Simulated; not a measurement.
# Simulated STM of W(100)-(2x1)-O, hollow site, part 3 of 3

Aim: Tersoff-Hamann images and vacuum spectra of W(100)-(2x1)-O, hollow site.

Plane-wave DFT, PBE, built-in PAW (the session's first sound run).

So far, work function, upper face (eV): step 2 (relaxation) 4.06; step 3 (images and spectra) 4.08.

## Step 4: A changed input

Level of this step: plane-wave DFT, PBE, built-in PAW; Tersoff-Hamann images.

A run with a changed input: it repeats the earlier run that gave the images with kpoints.mp_grid.grid from [10, 20, 1] to [3, 5, 1]; its output block differs too.

The input, input.yaml:

```yaml
crystal:
  lattice:
    - [6.32, 0.0, 0.0]
    - [0.0, 3.16, 0.0]
    - [0.0, 0.0, 23.9630676481]
  atoms:
    - { symbol: W, position: [0.0, 0.0, 0.3547125153] }
    - { symbol: W, position: [0.5, 0.0, 0.3547125153] }
    - { symbol: W, position: [0.25, 0.5, 0.4206473123] }
    - { symbol: W, position: [0.75, 0.5, 0.4206473123] }
    - { symbol: W, position: [0.0023645378, 0.0, 0.487647944] }
    - { symbol: W, position: [0.4976354622, 0.0, 0.487647944] }
    - { symbol: W, position: [0.25, 0.5, 0.5538737729] }
    - { symbol: W, position: [0.75, 0.5, 0.5539385637] }
    - { symbol: W, position: [-0.0288367428, 0.0, 0.6194098296] }
    - { symbol: W, position: [0.5288367428, 0.0, 0.6194098296] }
    - { symbol: O, position: [0.25, 0.5, 0.6415944699] }
kpoints:
  mp_grid: { grid: [3, 5, 1] }
hamiltonian:
  xc: pbe
scf:
  occupations: { method: fermi_dirac, width: 0.05 }
  convergence: { dr2_threshold: 1.0e-09 }
  n_extra_bands: 23
efield:
  axis: 3
  dipole_correction: true
  ramp_position: 0.97
  ramp_width: 0.06
output:
  band_densities: [{ e_range: [-0.5, 0] }, { e_range: [0, 0.5] }]
  write_potential: true
  write_density: true
  volumetric_format: npy
```

Launch:

```console
$ dft run input.yaml --threads 4 --pin off --max-ram 6144MiB --backend cpu --events-out ev --progress --plain --runs-dir out
```

Numbers of over 12 decimals in the logs are rounded to 6 here.

The log of the run:

```text
[...]
Crystal: 11 atoms, lattice volume = 478.571 Å³
Basis set: ecut = 420 eV, 9371 PW (Γ)
Bands: 96, of which v1, the nominal top of the filled ones, is band 73 counted from 1 (72 counted from 0)
Symmetry: 4 space group operations
[...]
k-points: 6 of 15
[...]
SCF iter   1: F=—  HF=-104406.175674 eV  |F-HF|=—  |Δ(HF+E_count)|=         —  Δρ=6.17e-3  dr2=6.43e-1  ethr=1.77e-3  p=0.008 e·Å  D=2.84e-3 V/Å  ΔV_dip=-0.07 eV  dr2_dipole=8.82e-2  V_vac-E_F(+/−)=4.27/4.34 eV  ⟨swp⟩=8.8  Hψ=2657  notcnv=0  defer=22
[...]
SCF iter  12: F=-104406.123587 eV  HF=-104406.123587 eV  |F-HF|=0.00e0  |Δ(HF+E_count)|=  9.75e-10  Δρ=1.37e-7  dr2=2.30e-10  ethr=1.00e-12  p=0.002 e·Å  D=7.45e-4 V/Å  ΔV_dip=-0.02 eV  dr2_dipole=4.95e-11  V_vac-E_F(+/−)=4.15/4.17 eV  ⟨swp⟩=2.8  Hψ=986  notcnv=0
SCF 1 converged in 12 iterations: F = -104406.123587 eV  dr2 = 2.30e-10
[...]
SCF converged after 12 iterations
Free energy (F): -104406.123587 eV
[...]
Internal energy: -104406.032297 eV  (E = F + TS)
E sigma→0 (E₀):  -104406.077942 eV
Entropy (-TS):   -0.091290 eV (-8.299 meV/atom)
Fermi energy:    5.005568 eV
Dipole field:    D = 0.000738 V/Å  (p = 0.001953 e·Å, saw-weighted, corrected)
Work function:   Φ+ = 4.1497 eV   Φ− = 4.1674 eV
[...]
--- Band table (eV; the first three rows and the last of 6) ---
  k-point 0: bands = [... 69 lower, 4.3359, 4.4999, 4.5382, 4.7077, 5.0114, 5.0787, 5.1908, 5.4032, ... 19 higher]
  k-point 1: bands = [... 69 lower, 4.2849, 4.3278, 4.6004, 4.8576, 5.0008, 5.1488, 5.4756, 5.5213, ... 19 higher]
  k-point 2: bands = [... 69 lower, 4.2377, 4.7922, 5.0942, 5.4619, 5.4648, 6.1632, 6.1853, 6.2103, ... 19 higher]
  k-point 5: bands = [... 69 lower, 4.1462, 4.8768, 4.9841, 5.2500, 5.4599, 5.6419, 5.7962, 5.9637, ... 19 higher]
--- Band densities, each state counted as filled ---
  window                                       electrons  max residual (eV)  cut levels
  e_range: [-0.5, 0]                            5.866667             4.1e-6           0
  e_range: [0, 0.5]                             3.866667             7.0e-5           0
```

It took 15 s on 4 threads of Arm Neoverse V1, shared host; peak memory 1.2 GiB; 60 s of CPU time.

```csv
quantity,this run,earlier run,difference
"work function, upper face (eV)",4.150,4.080,0.070
dipole along the normal (e·Å),0.001953,0.01561,-0.014
decay constant at -0.5 V (Å⁻¹),1.074,1.071,0.0032
decay constant at +0.5 V (Å⁻¹),1.155,1.063,0.091
```

What moves beyond 0.01 in its unit (for the dipole 0.5 % and 5e-5 e·Å): dipole along the normal (-0.0137 e·Å), decay constant at +0.5 V (+0.0913 Å⁻¹) and work function, upper face (+0.0699 eV).

The change shows in the results, which are not taken further.

## Step 5: Varying the input: kpoints.mp_grid.shift = [0.5, 0.5, 0.0]

Another changed input: it repeats the earlier run that gave the images with kpoints.mp_grid.shift to [0.5, 0.5, 0.0]; its output block differs too.

input.yaml: that of step 4 with these lines changed.

```diff
@@ -18,3 +18,3 @@
 kpoints:
-  mp_grid: { grid: [3, 5, 1] }
+  mp_grid: { grid: [10, 20, 1], shift: [0.5, 0.5, 0.0] }
 hamiltonian:
```

The log of the run:

```text
[...]
Crystal: 11 atoms, lattice volume = 478.571 Å³
Basis set: ecut = 420 eV, 9371 PW (Γ)
Bands: 96, of which v1, the nominal top of the filled ones, is band 73 counted from 1 (72 counted from 0)
Symmetry: 4 space group operations
[...]
k-points: 50 of 200
[...]
SCF iter   1: F=—  HF=-104406.244805 eV  |F-HF|=—  |Δ(HF+E_count)|=         —  Δρ=6.15e-3  dr2=4.68e-1  ethr=1.77e-3  p=0.008 e·Å  D=2.84e-3 V/Å  ΔV_dip=-0.07 eV  dr2_dipole=1.43e-2  V_vac-E_F(+/−)=4.25/4.32 eV  ⟨swp⟩=8.3  Hψ=22108  notcnv=0  defer=221
[...]
SCF iter  12: F=-104406.197547 eV  HF=-104406.197547 eV  |F-HF|=2.91e-11  |Δ(HF+E_count)|=  1.16e-10  Δρ=1.12e-7  dr2=2.32e-10  ethr=1.00e-12  p=0.016 e·Å  D=6.08e-3 V/Å  ΔV_dip=-0.15 eV  dr2_dipole=3.51e-11  V_vac-E_F(+/−)=4.08/4.22 eV  ⟨swp⟩=13.4  Hψ=14810  notcnv=0
SCF 1 converged in 12 iterations: F = -104406.197547 eV  dr2 = 2.32e-10
[...]
SCF converged after 12 iterations
Free energy (F): -104406.197547 eV
[...]
Internal energy: -104406.123389 eV  (E = F + TS)
E sigma→0 (E₀):  -104406.160468 eV
Entropy (-TS):   -0.074158 eV (-6.742 meV/atom)
Fermi energy:    5.017723 eV
Dipole field:    D = 0.006076 V/Å  (p = 0.016069 e·Å, saw-weighted, corrected)
Work function:   Φ+ = 4.0758 eV   Φ− = 4.2214 eV
[...]
--- Band table (eV; the first three rows and the last of 50) ---
  k-point 0: bands = [... 69 lower, 4.4179, 4.5201, 4.5644, 4.6792, 4.9374, 5.0927, 5.3487, 5.4031, ... 19 higher]
  k-point 1: bands = [... 69 lower, 4.4971, 4.5570, 4.6607, 4.7133, 4.8437, 5.1660, 5.3070, 5.3837, ... 19 higher]
  k-point 2: bands = [... 69 lower, 4.4560, 4.5960, 4.6516, 4.8113, 4.9051, 5.0671, 5.1365, 5.3588, ... 19 higher]
  k-point 49: bands = [... 69 lower, 4.0418, 4.6960, 4.8822, 5.5218, 5.7502, 5.9378, 5.9512, 6.1178, ... 19 higher]
--- Band densities, each state counted as filled ---
  window                                       electrons  max residual (eV)  cut levels
  e_range: [-0.5, 0]                            5.080000             4.0e-6           0
  e_range: [0, 0.5]                             4.720000             4.7e-5           0
```

It took 2.2 min on 4 threads; peak memory 2.7 GiB; 8.6 min of CPU time.

This step gave:

| Item | Value |
| --- | --- |
| energy at zero smearing | -104406.1605 eV |
| work function, upper face | 4.076 eV |
| dipole along the normal | 0.01607 e·Å |
| decay constant at -0.5 V | 1.068 Å⁻¹ |
| decay constant at +0.5 V | 1.060 Å⁻¹ |
| step between the vacuum levels | -0.1456 eV |

```
                      quantity  this run  earlier run  difference
work function, upper face (eV)     4.076        4.080     -0.0040
work function, lower face (eV)     4.221        4.221      1.7e-4
 dipole along the normal (e·Å)   0.01607      0.01561      4.6e-4
decay constant at -0.5 V (Å⁻¹)     1.068        1.071     -0.0024
decay constant at +0.5 V (Å⁻¹)     1.060        1.063     -0.0034
```

What moves beyond 0.01 in its unit (for the dipole 0.5 % and 5e-5 e·Å): dipole along the normal (+0.000462 e·Å).

## Step 6: Summary of results

```yaml
work_function: 4.08 eV
filled_states_sample_bias_minus_0p1_v_setpoint_the_mean_density_at_4_a: corrugation 0.80 Å, highest 1.4 Å off the nearest upper atom (W)
filled_states_sample_bias_minus_0p5_v_setpoint_the_mean_density_at_4_a: corrugation 0.78 Å, highest 1.4 Å off the nearest upper atom (W)
filled_states_sample_bias_minus_1_v_setpoint_the_mean_density_at_4_a: corrugation 0.73 Å, highest 1.4 Å off the nearest upper atom (W)
empty_states_sample_bias_plus_0p1_v_setpoint_the_mean_density_at_4_a: corrugation 0.90 Å, highest 1.4 Å off the nearest upper atom (W)
empty_states_sample_bias_plus_0p5_v_setpoint_the_mean_density_at_4_a: corrugation 0.85 Å, highest 1.4 Å off the nearest upper atom (W)
empty_states_sample_bias_plus_1_v_setpoint_the_mean_density_at_4_a: corrugation 0.58 Å, highest 1.4 Å off the nearest upper atom (W)
```

In words: The bright spots lie over a site between the upper atoms in the filled states and over a site between the upper atoms in the empty states, with corrugations from 0.58 to 0.90 Å. Between 3 and 5 Å the density falls as exp(−2κz) with κ from 1.01 to 1.08 Å⁻¹, so the current drops by a factor of 7.5 to 8.6 per ångström. Windows of 0.1 eV or less hold few states of the mesh, so their images are sensitive to sampling. The Tersoff-Hamann model takes an s-wave tip and leaves out forces between tip and sample. Images nearer than 3 Å are at the edge of what it can describe. The in-plane cell was held at the value typed in, not relaxed. Spin-orbit coupling is left out, which matters for the bands of elements this heavy.

[Logs are printed without paths, hosts, clocks, repeated set-up lines and the standing remarks that a program may print on its own settings, such as how far it seeks lower states.]

[Hosts, paths, dates, database ids (printed as entryN), source tags and the programs' standing remarks are cut or masked in the printed files.]
